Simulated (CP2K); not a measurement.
# Core excitations of 1,2,4-triazole

Where do the core excitations of 1,2,4-triazole lie (C K and N K edges), and which settings decide that?

Method: linear-response TDDFT with core-valence separation, all-electron GAPW, in CP2K 2026.2.

## 1. The structure

Bond lengths: C1–N2 1.366 Å, N2–C3 1.312 Å, C3–N4 1.359 Å, C1–N5 1.336 Å, N4–N5 1.343 Å, C1–H6 1.083 Å, C3–H7 1.080 Å, N4–H8 1.014 Å. Angles: C1–N2–C3 102.9°, N2–C1–N5 115.2°, N2–C1–H6 123.3°, N5–C1–H6 121.5°, N2–C3–N4 109.5°, N2–C3–H7 127.0°, N4–C3–H7 123.5°, C3–N4–N5 111.1°, C3–N4–H8 129.4°, N5–N4–H8 119.5°, C1–N5–N4 101.3°.

## 2. Geometry

The start structure is a rough guess, built from the bonding pattern.

File run.inp:

```
&GLOBAL
  PROJECT mol
  RUN_TYPE GEO_OPT
  PRINT_LEVEL LOW
  PREFERRED_DIAG_LIBRARY SCALAPACK
&END GLOBAL
&MOTION
  &GEO_OPT
    OPTIMIZER BFGS
    MAX_ITER 60
    MAX_FORCE 6.0E-4
    MAX_DR 6.0E-3
    RMS_DR 3.0E-3
  &END GEO_OPT
&END MOTION
&FORCE_EVAL
  &DFT
    BASIS_SET_FILE_NAME BASIS_MOLOPT_UZH
    POTENTIAL_FILE_NAME POTENTIAL_UZH
    CHARGE 0
    &MGRID
      CUTOFF 320
      REL_CUTOFF 40
    &END MGRID
    &SCF
      EPS_SCF 1.0E-6
      MAX_SCF 60
    &END SCF
    &XC
      &XC_FUNCTIONAL PBE
      &END XC_FUNCTIONAL
    &END XC
  &END DFT
  &SUBSYS
    &CELL
      ABC 11 11 11
      PERIODIC XYZ
    &END CELL
    &TOPOLOGY
      &CENTER_COORDINATES
      &END CENTER_COORDINATES
    &END TOPOLOGY
    &COORD
      C     1.240000   -0.038400   -0.020100
      N     0.532400    1.129300    0.022800
      C    -0.713200    0.716400    0.030600
      N    -0.741800   -0.641700   -0.006200
      N     0.500500   -1.150500   -0.039200
      H     2.321800   -0.078000   -0.037800
      H    -1.601200    1.331100    0.061000
      H    -1.538600   -1.268200   -0.011100
    &END COORD
    &KIND C
      BASIS_SET TZV2P-MOLOPT-PBE-GTH-q4
      POTENTIAL GTH-PBE-q4
    &END KIND
    &KIND N
      BASIS_SET TZV2P-MOLOPT-PBE-GTH-q5
      POTENTIAL GTH-PBE-q5
    &END KIND
    &KIND H
      BASIS_SET TZV2P-MOLOPT-PBE-GTH-q1
      POTENTIAL GTH-PBE-q1
    &END KIND
  &END SUBSYS
&END FORCE_EVAL
```

On the command line:

```
$ OMP_NUM_THREADS=2 cp2k.psmp -i run.inp -o run.out
```

Numbers of over 12 decimals in the logs are rounded to 6 here.

The log of the run:

```text
 [... set-up and first SCF ...]
    17 DIIS/Diag.  0.61E-06    0.6     0.00000070       -42.9734377923 -1.77E-12
  *** SCF run converged in    17 steps ***
  Electronic density on regular grids:        -25.9999999995        0.0000000005
  Core density on regular grids:               25.9999999985       -0.0000000015
  Total charge density on r-space grids:       -0.0000000010
  Total charge density g-space grids:          -0.0000000010
  Overlap energy of the core charge distribution:               1.23832e-06
[...]
Total charge density on r-space grids:       -0.0000000006
  Total charge density g-space grids:          -0.0000000006
  Overlap energy of the core charge distribution:               1.10003e-06
  Self energy of the core charge distribution:               -105.424877
  Core Hamiltonian energy:                                     31.673462
  Hartree energy:                                              42.880245
  Exchange-correlation energy:                                -12.103000
  Total energy:                                               -42.974170
 ENERGY| Total FORCE_EVAL ( QS ) energy [hartree]            -42.974170
```

The job ended after 2.7 min (2 threads of Arm Neoverse V2, shared host; peak memory 0.73 GiB; 4.5 min of CPU time).

The optimisation converged. Bond lengths (Å): C1–N2 1.370, C1–N5 1.334, N2–C3 1.330, C3–N4 1.358, N4–N5 1.360, C–H 1.085, N–H 1.015.

## 3. C K edge, PBEh(45%), aug-cc-pVDZ

One atom of each bonding pattern is excited: C1 (bonded to 2 N and H) and C3 (bonded to 2 N and H).

File run.inp:

```
&GLOBAL
  PROJECT mol
  RUN_TYPE ENERGY
  PRINT_LEVEL LOW
  PREFERRED_DIAG_LIBRARY SCALAPACK
&END GLOBAL
&FORCE_EVAL
  &DFT
    BASIS_SET_FILE_NAME EMSL_BASIS_SETS
    POTENTIAL_FILE_NAME POTENTIAL
    AUTO_BASIS RI_XAS MEDIUM
    CHARGE 0
    &MGRID
      CUTOFF 300
      REL_CUTOFF 50
      NGRIDS 5
    &END MGRID
    &QS
      METHOD GAPW
    &END QS
    &POISSON
      PERIODIC NONE
      PSOLVER WAVELET
    &END POISSON
    &SCF
      SCF_GUESS ATOMIC
      EPS_SCF 1.0E-07
      MAX_SCF 60
    &END SCF
    &XC
      &XC_FUNCTIONAL
        &HYB_GGA_XC_PBEH
          _BETA 0.45
        &END HYB_GGA_XC_PBEH
      &END XC_FUNCTIONAL
      &HF
        FRACTION 0.45
        &MEMORY
          MAX_MEMORY 3000
        &END MEMORY
      &END HF
    &END XC
    &XAS_TDP
      &DONOR_STATES
        DEFINE_EXCITED BY_INDEX
        ATOM_LIST 1 3
        STATE_TYPES 1s 1s
        N_SEARCH 5
        LOCALIZE
      &END DONOR_STATES
      TAMM_DANCOFF T
      N_EXCITED 30
      GRID C 150 200
      &KERNEL
        RI_REGION 3
        &XC_FUNCTIONAL
          &HYB_GGA_XC_PBEH
            _BETA 0.45
          &END HYB_GGA_XC_PBEH
        &END XC_FUNCTIONAL
        &EXACT_EXCHANGE
          FRACTION 0.45
        &END EXACT_EXCHANGE
      &END KERNEL
    &END XAS_TDP
    &LOCALIZE
    &END LOCALIZE
  &END DFT
  &SUBSYS
    &CELL
      ABC 12 12 12
      PERIODIC NONE
    &END CELL
    &TOPOLOGY
      &CENTER_COORDINATES
      &END CENTER_COORDINATES
    &END TOPOLOGY
    &COORD
      C     1.246974   -0.016613    0.005885
      N     0.521682    1.145161    0.002307
      C    -0.732169    0.701624   -0.002657
      N    -0.741021   -0.656475   -0.000686
      N     0.529657   -1.141344    0.002978
      H     2.332082   -0.040670    0.011289
      H    -1.631881    1.308339   -0.009049
      H    -1.525323   -1.300021   -0.010067
    &END COORD
    &KIND C
      BASIS_SET aug-cc-pVDZ
      POTENTIAL ALL
    &END KIND
    &KIND N
      BASIS_SET aug-cc-pVDZ
      POTENTIAL ALL
    &END KIND
    &KIND H
      BASIS_SET aug-cc-pVDZ
      POTENTIAL ALL
    &END KIND
  &END SUBSYS
&END FORCE_EVAL
```

The log of the run:

```text
[banner, memory and clock lines left out]
 [... set-up lines ...]
 [... banner ...]
 TOTAL NUMBERS AND MAXIMUM NUMBERS
  Total number of            - Atomic kinds:                                   3
                             - Atoms:                                          8
                             - Shell sets:                                    55
                             - Shells:                                        60
                             - Primitive Cartesian functions:                106
                             - Cartesian basis functions:                    152
                             - Spherical basis functions:                    142
  Maximum angular momentum of the orbital basis functions:                     2
 SCF PARAMETERS         Density guess:                                    ATOMIC
                        max_scf:                                              60
                        max_scf_history:                                       0
                        max_diis:                                              4
                        eps_scf:                                        1.00E-07
                        eps_scf_history:                                0.00E+00
                        eps_diis:                                       1.00E-01
                        eps_eigval:                                     1.00E-05
                        level_shift [a.u.]:                             0.000000
                        Mixing method:                           DIRECT_P_MIXING
                        No outer SCF
 Extrapolation method: initial_guess
 Number of electrons:                                                         36
 Number of occupied orbitals:                                                 18
 Number of molecular orbitals:                                                18
 Number of orbital functions:                                                142
 Number of independent orbital functions:                                    142
 SCF WAVEFUNCTION OPTIMIZATION
  Step     Update method      Time    Convergence         Total energy    Change
     1 P_Mix/Diag. 0.40E+00    6.3     0.35468629      -243.6149989296 -2.44E+02
     2 P_Mix/Diag. 0.40E+00    1.7     0.22399586      -242.7966388861  8.18E-01
     3 P_Mix/Diag. 0.40E+00    1.7     0.14346308      -242.4192723774  3.77E-01
     4 P_Mix/Diag. 0.40E+00    1.7     0.09378944      -242.2357191043  1.84E-01
     5 DIIS/Diag.  0.80E-02    1.7     0.08316868      -242.1415180645  9.42E-02
     6 DIIS/Diag.  0.46E-02    1.7     0.00330764      -242.0237823595  1.18E-01
     7 DIIS/Diag.  0.16E-02    1.7     0.00104195      -242.0238215296 -3.92E-05
     8 DIIS/Diag.  0.24E-02    1.7     0.00154236      -242.0238177999  3.73E-06
     9 DIIS/Diag.  0.44E-03    1.7     0.00017809      -242.0238265916 -8.79E-06
    10 DIIS/Diag.  0.15E-03    1.7     0.00009371      -242.0238267370 -1.45E-07
    11 DIIS/Diag.  0.33E-04    1.7     0.00003209      -242.0238267680 -3.10E-08
    12 DIIS/Diag.  0.45E-04    1.7     0.00002020      -242.0238267690 -1.02E-09
    13 DIIS/Diag.  0.51E-05    1.7     0.00000527      -242.0238267700 -9.82E-10
    14 DIIS/Diag.  0.37E-05    1.7     0.00000246      -242.0238267700 -2.07E-11
    15 DIIS/Diag.  0.20E-05    1.7     0.00000084      -242.0238267700 -1.48E-11
    16 DIIS/Diag.  0.13E-05    1.7     0.00000068      -242.0238267700 -1.82E-12
    17 DIIS/Diag.  0.34E-06    1.6     0.00000017      -242.0238267700 -1.42E-12
    18 DIIS/Diag.  0.24E-06    1.6     0.00000015      -242.0238267700 -5.12E-13
    19 DIIS/Diag.  0.98E-07    1.7     0.00000007      -242.0238267700  4.55E-13
  *** SCF run converged in    19 steps ***
  Electronic density on regular grids:        -26.6615024534        9.3384975466
  Core density on regular grids:               36.0000000000       -0.0000000000
  Hard and soft densities (Lebedev):         -168.8612799554     -159.5227821895
  Total Rho_soft + Rho1_hard - Rho1_soft      -36.0000002194
  Total charge density (r-space):              -0.0000002194
  Total Rho_soft + Rho0_soft (g-space):        -0.0000002621
  Overlap energy of the core charge distribution:               3.51871e-06
  Self energy of the core charge distribution:               -205.855645
  Core Hamiltonian energy:                                    -35.528083
  Hartree energy:                                              74.972351
  Exchange-correlation energy:                                 -7.400565
  Hartree-Fock Exchange energy:                               -14.031477
  GAPW| Exc from hard and soft atomic rho1:                   -10.946544
  GAPW| local Eh = 1 center integrals:                        -43.233868
  Total energy:                                              -242.023827
  !===========================================================================!
  !                              XAS TDP                                      !
  !    Starting TDDFPT driven X-rays absorption spectroscopy calculations     !
  !===========================================================================!
  # Create and initialize the XAS_TDP environment
 LOCALIZE| The spread relative to a set of orbitals is computed
 LOCALIZE| Orbitals to be localized: Those with index between          1 and        5
 LOCALIZE| Spread defined by the Berry phase operator
 LOCALIZE| Optimal unitary transformation generated by Jacobi algorithm
  XAS_TDP| Reference calculation: Restricted Closed-Shell Kohn-Sham
  XAS_TDP| Tamm-Dancoff Approximation (TDA): On
  XAS_TDP| Transition Dipole Representation: VELOCITY
  XAS_TDP| EPS_PGF_XAS: 1.0E-05 (= EPS_PGF_ORB)
  XAS_TDP| EPS_FILTER: 1.0E-10
  XAS_TDP| Radial Grid(s) Info: Kind,  na,  nr
                                   C, 150, 200
  XAS_TDP| RI Region's Radius:  3.00 Ang
  XAS_TDP| XC Kernel Functional(s) used for the kernel:
 [... set-up lines ...]
  XAS_TDP| Exact Exchange Kernel: Yes
  EXACT_EXCHANGE| Scale: 0.450
  EXACT_EXCHANGE| Potential : Coulomb
  EXACT_EXCHANGE| EPS_SCREENING: 1.0E-08
  XAS_TDP| Overlap matrix occupation:  1.00
  # Localizing core orbitals for better identification
    Spread Functional     sum_in -w_i ln(|z_in|^2)    sum_in w_i(1-|z_in|^2)
                          sum_in w_i(1-|z_in|^2)/n
    Initial Spread (Berry) :                 0.4095803298        0.4091397195
                                             0.0818279439
    Localization by iterative Jacobi rotation
    Localization  for spin   1 converged in      1 iterations
    Spread Functional     sum_in -w_i ln(|z_in|^2)    sum_in w_i(1-|z_in|^2)
                          sum_in w_i(1-|z_in|^2)/n
    Total Spread (Berry) :                   0.4094613799        0.4090209857
                                             0.0818041971
  # Diagonalize localized MOs wrt the KS matrix in the subspace of each excited
    atom for better donor state identification.
  # Assign the relevant subset of the    5  lowest energy MOs to excited atoms
                    Associated    Associated        Distance to   MO spread (Ang^2)
  Spin  MO index    atom index     atom kind    MO center (Ang)   -w_i ln(|z_ij|^2)
     1         4             3             C          9.110E-05           2.756E-02
     1         5             1             C          6.908E-05           2.756E-02
  # Integrating the xc kernel on the atomic grids ...
      Excited atom, natoms in RI_REGION:
                 1                    6
                 3                    7
  # Computing the RI 3-center Coulomb integrals ...
  # Computing the RI 3-center Exchange integrals for batch    1(/   1) of 2 atoms of kind: C
  # Start of calculations for donor state of type 1s for atom   1 of kind C
    The following localized MO(s) have been associated with the donor state(s)
    based on the overlap with the components of a minimal STO basis:
                                             Spin   MO index     overlap(sum)
                                                1          5          0.99900
    The next best overlap for spin 1 is 0.00000 for MO with index    1
    Mulliken population analysis retricted to the associated MO(s) yields:
                                                  Spin  MO index     charge
                                                     1         5      1.000
    Calculations done:
    First singlet XAS excitation energy (eV):                282.642101
  # Start of calculations for donor state of type 1s for atom   3 of kind C
    The following localized MO(s) have been associated with the donor state(s)
    based on the overlap with the components of a minimal STO basis:
                                             Spin   MO index     overlap(sum)
                                                1          4          0.99990
    The next best overlap for spin 1 is 0.00000 for MO with index    1
    Mulliken population analysis retricted to the associated MO(s) yields:
                                                  Spin  MO index     charge
                                                     1         4      1.001
    Calculations done:
    First singlet XAS excitation energy (eV):                282.752891
  !===========================================================================!
  !     End of TDDFPT driven X-rays absorption spectroscopy calculations      !
  !===========================================================================!
 ENERGY| Total FORCE_EVAL ( QS ) energy [hartree]           -242.023827
```

Wall time 45 s (2 threads); peak memory 1.4 GiB.

142 basis functions. The leading line of an atom is its first one with 35 % of the strongest within 2.5 eV of its lowest line over the strength cut. The first lines with a strength over 0.0015, states within 0.01 eV together:

| atom | energy (eV) | states | strength, one atom |
| --- | --- | --- | --- |
| C1 (bonded to 2 N and H) | 282.64 | 1 | 0.0580 |
|  | 285.14 | 1 | 0.0030 |
|  | 285.71 | 1 | 0.0078 |
|  | 286.18 | 1 | 0.0052 |
|  | 287.12 | 1 | 0.0041 |
|  | 287.32 | 1 | 0.0032 |
|  | 288.28 | 1 | 0.0017 |
| C3 (bonded to 2 N and H) | 282.75 | 1 | 0.0598 |
|  | 285.84 | 1 | 0.0120 |
|  | 286.84 | 1 | 0.0045 |
|  | 287.62 | 1 | 0.0056 |
|  | 288.11 | 1 | 0.0022 |
|  | 288.88 | 1 | 0.0109 |
|  | 289.36 | 1 | 0.0178 |

On this uncorrected scale the thresholds (GW2X ionisation energy less its shift, from the run below) lie at C1 287.4 and C3 288.2 eV; lines above them are discretised continuum.

Broadened with Gaussians of full width 0.5 eV, alike atoms added (oscillator strength per eV; rows of zeros left out):

| E (eV) | sum | C1 | C3 |
| --- | --- | --- | --- |
| 282.00 | 0.001 | 0.001 | 0.000 |
| 282.25 | 0.027 | 0.020 | 0.007 |
| 282.50 | 0.142 | 0.087 | 0.055 |
| 282.75 | 0.207 | 0.095 | 0.112 |
| 283.00 | 0.084 | 0.027 | 0.057 |
| 283.25 | 0.009 | 0.002 | 0.007 |
| 284.75 | 0.001 | 0.001 | 0.000 |
| 285.00 | 0.004 | 0.004 | 0.000 |
| 285.25 | 0.007 | 0.006 | 0.000 |
| 285.50 | 0.017 | 0.011 | 0.006 |
| 285.75 | 0.036 | 0.016 | 0.020 |
| 286.00 | 0.030 | 0.013 | 0.017 |
| 286.25 | 0.014 | 0.010 | 0.004 |
| 286.50 | 0.006 | 0.003 | 0.003 |
| 286.75 | 0.011 | 0.003 | 0.008 |
| 287.00 | 0.017 | 0.010 | 0.007 |
| 287.25 | 0.018 | 0.013 | 0.005 |
| 287.50 | 0.017 | 0.006 | 0.011 |
| 287.75 | 0.013 | 0.001 | 0.012 |
| 288.00 | 0.013 | 0.005 | 0.008 |
| 288.25 | 0.023 | 0.019 | 0.004 |
| 288.50 | 0.028 | 0.023 | 0.005 |
| 288.75 | 0.034 | 0.016 | 0.018 |
| 289.00 | 0.056 | 0.031 | 0.026 |
| 289.25 | 0.067 | 0.032 | 0.035 |
| 289.50 | 0.048 | 0.019 | 0.029 |
| 289.75 | 0.026 | 0.010 | 0.017 |
| 290.00 | 0.048 | 0.015 | 0.033 |
| 290.25 | 0.058 | 0.027 | 0.031 |
| 290.50 | 0.033 | 0.018 | 0.015 |
| 290.75 | 0.017 | 0.006 | 0.010 |
| 291.00 | 0.017 | 0.009 | 0.008 |
| 291.25 | 0.018 | 0.012 | 0.006 |
| 291.50 | 0.019 | 0.015 | 0.003 |
| 291.75 | 0.015 | 0.011 | 0.004 |
| 292.00 | 0.010 | 0.003 | 0.008 |
| 292.25 | 0.019 | 0.004 | 0.015 |
| 292.50 | 0.034 | 0.009 | 0.025 |
| 292.75 | 0.029 | 0.013 | 0.016 |
| 293.00 | 0.013 | 0.008 | 0.005 |
| 293.25 | 0.009 | 0.002 | 0.008 |
| 293.50 | 0.017 | 0.001 | 0.015 |
| 293.75 | 0.019 | 0.006 | 0.013 |
| 294.00 | 0.021 | 0.016 | 0.005 |

## 4. GW2X correction, C K edge

Changed: GW2X switched on. The orbitals of the earlier run with this functional and basis are copied in, so most of the SCF is skipped.

Changes to run.inp since step 3:

```diff
@@ -25,3 +25,3 @@
     &SCF
-      SCF_GUESS ATOMIC
+      SCF_GUESS RESTART
       EPS_SCF 1.0E-07
@@ -64,2 +64,4 @@
       &END KERNEL
+      &GW2X
+      &END GW2X
     &END XAS_TDP
```

The log of the run:

```text
 [... SCF ...]
 Total energy:                                              -242.023827
 [...]
  # Start of calculations for donor state of type 1s for atom   1 of kind C
    The following localized MO(s) have been associated with the donor state(s)
    based on the overlap with the components of a minimal STO basis:
                                             Spin   MO index     overlap(sum)
                                                1          5          0.99900
    The next best overlap for spin 1 is 0.00000 for MO with index    1
    Mulliken population analysis retricted to the associated MO(s) yields:
                                                  Spin  MO index     charge
                                                     1         5      1.000
    - GW2X correction for donor MO with spin  1 and MO index    5:
                             iteration                convergence (eV)
                                     1                       11.404589
                                     2                        1.763153
                                     3                        0.017987
                                     4                        0.000002
      Final GW2X shift for this donor MO (eV):   5.914606
    Calculations done:
    First singlet XAS excitation energy (eV):                288.556706
    Ionization potentials for XPS (GW2X):                    293.359122
  # Start of calculations for donor state of type 1s for atom   3 of kind C
    The following localized MO(s) have been associated with the donor state(s)
    based on the overlap with the components of a minimal STO basis:
                                             Spin   MO index     overlap(sum)
                                                1          4          0.99990
    The next best overlap for spin 1 is 0.00000 for MO with index    1
    Mulliken population analysis retricted to the associated MO(s) yields:
                                                  Spin  MO index     charge
                                                     1         4      1.001
    - GW2X correction for donor MO with spin  1 and MO index    4:
                             iteration                convergence (eV)
                                     1                       11.359719
                                     2                        1.836121
                                     3                        0.019916
                                     4                        0.000002
      Final GW2X shift for this donor MO (eV):   5.882402
    Calculations done:
    First singlet XAS excitation energy (eV):                288.635292
    Ionization potentials for XPS (GW2X):                    294.100280
  !===========================================================================!
  !     End of TDDFPT driven X-rays absorption spectroscopy calculations      !
  !===========================================================================!
 ENERGY| Total FORCE_EVAL ( QS ) energy [hartree]           -240.826301
```

Wall time 16 s (2 threads); peak memory 1.3 GiB.

The closing ENERGY line (-240.826 Ha) differs from the SCF total energy (-242.024 Ha); it is printed after the GW2X step and isn't used here.

Against PBEh(45%) in aug-cc-pVDZ, the leading lines move by +5.92 eV (C1, to 288.56) and +5.88 eV (C3, to 288.63).

| atom | GW2X shift (eV) | core ionisation energy (eV) | leading line (eV) | term value (eV) |
| --- | --- | --- | --- | --- |
| C1 | 5.91 | 293.36 | 288.56 | 4.80 |
| C3 | 5.88 | 294.10 | 288.63 | 5.47 |

(Part 1 of 2 ends here.)

[Banner, clock and machine lines of the logs are left out without a mark of their own.]

[Logs are printed without paths, hosts, clocks, repeated set-up lines and the standing remarks that a program may print on its own settings, such as how far it seeks lower states.]

[Hosts, paths, dates, database ids (printed as entryN), source tags and the programs' standing remarks are cut or masked in the printed files.]
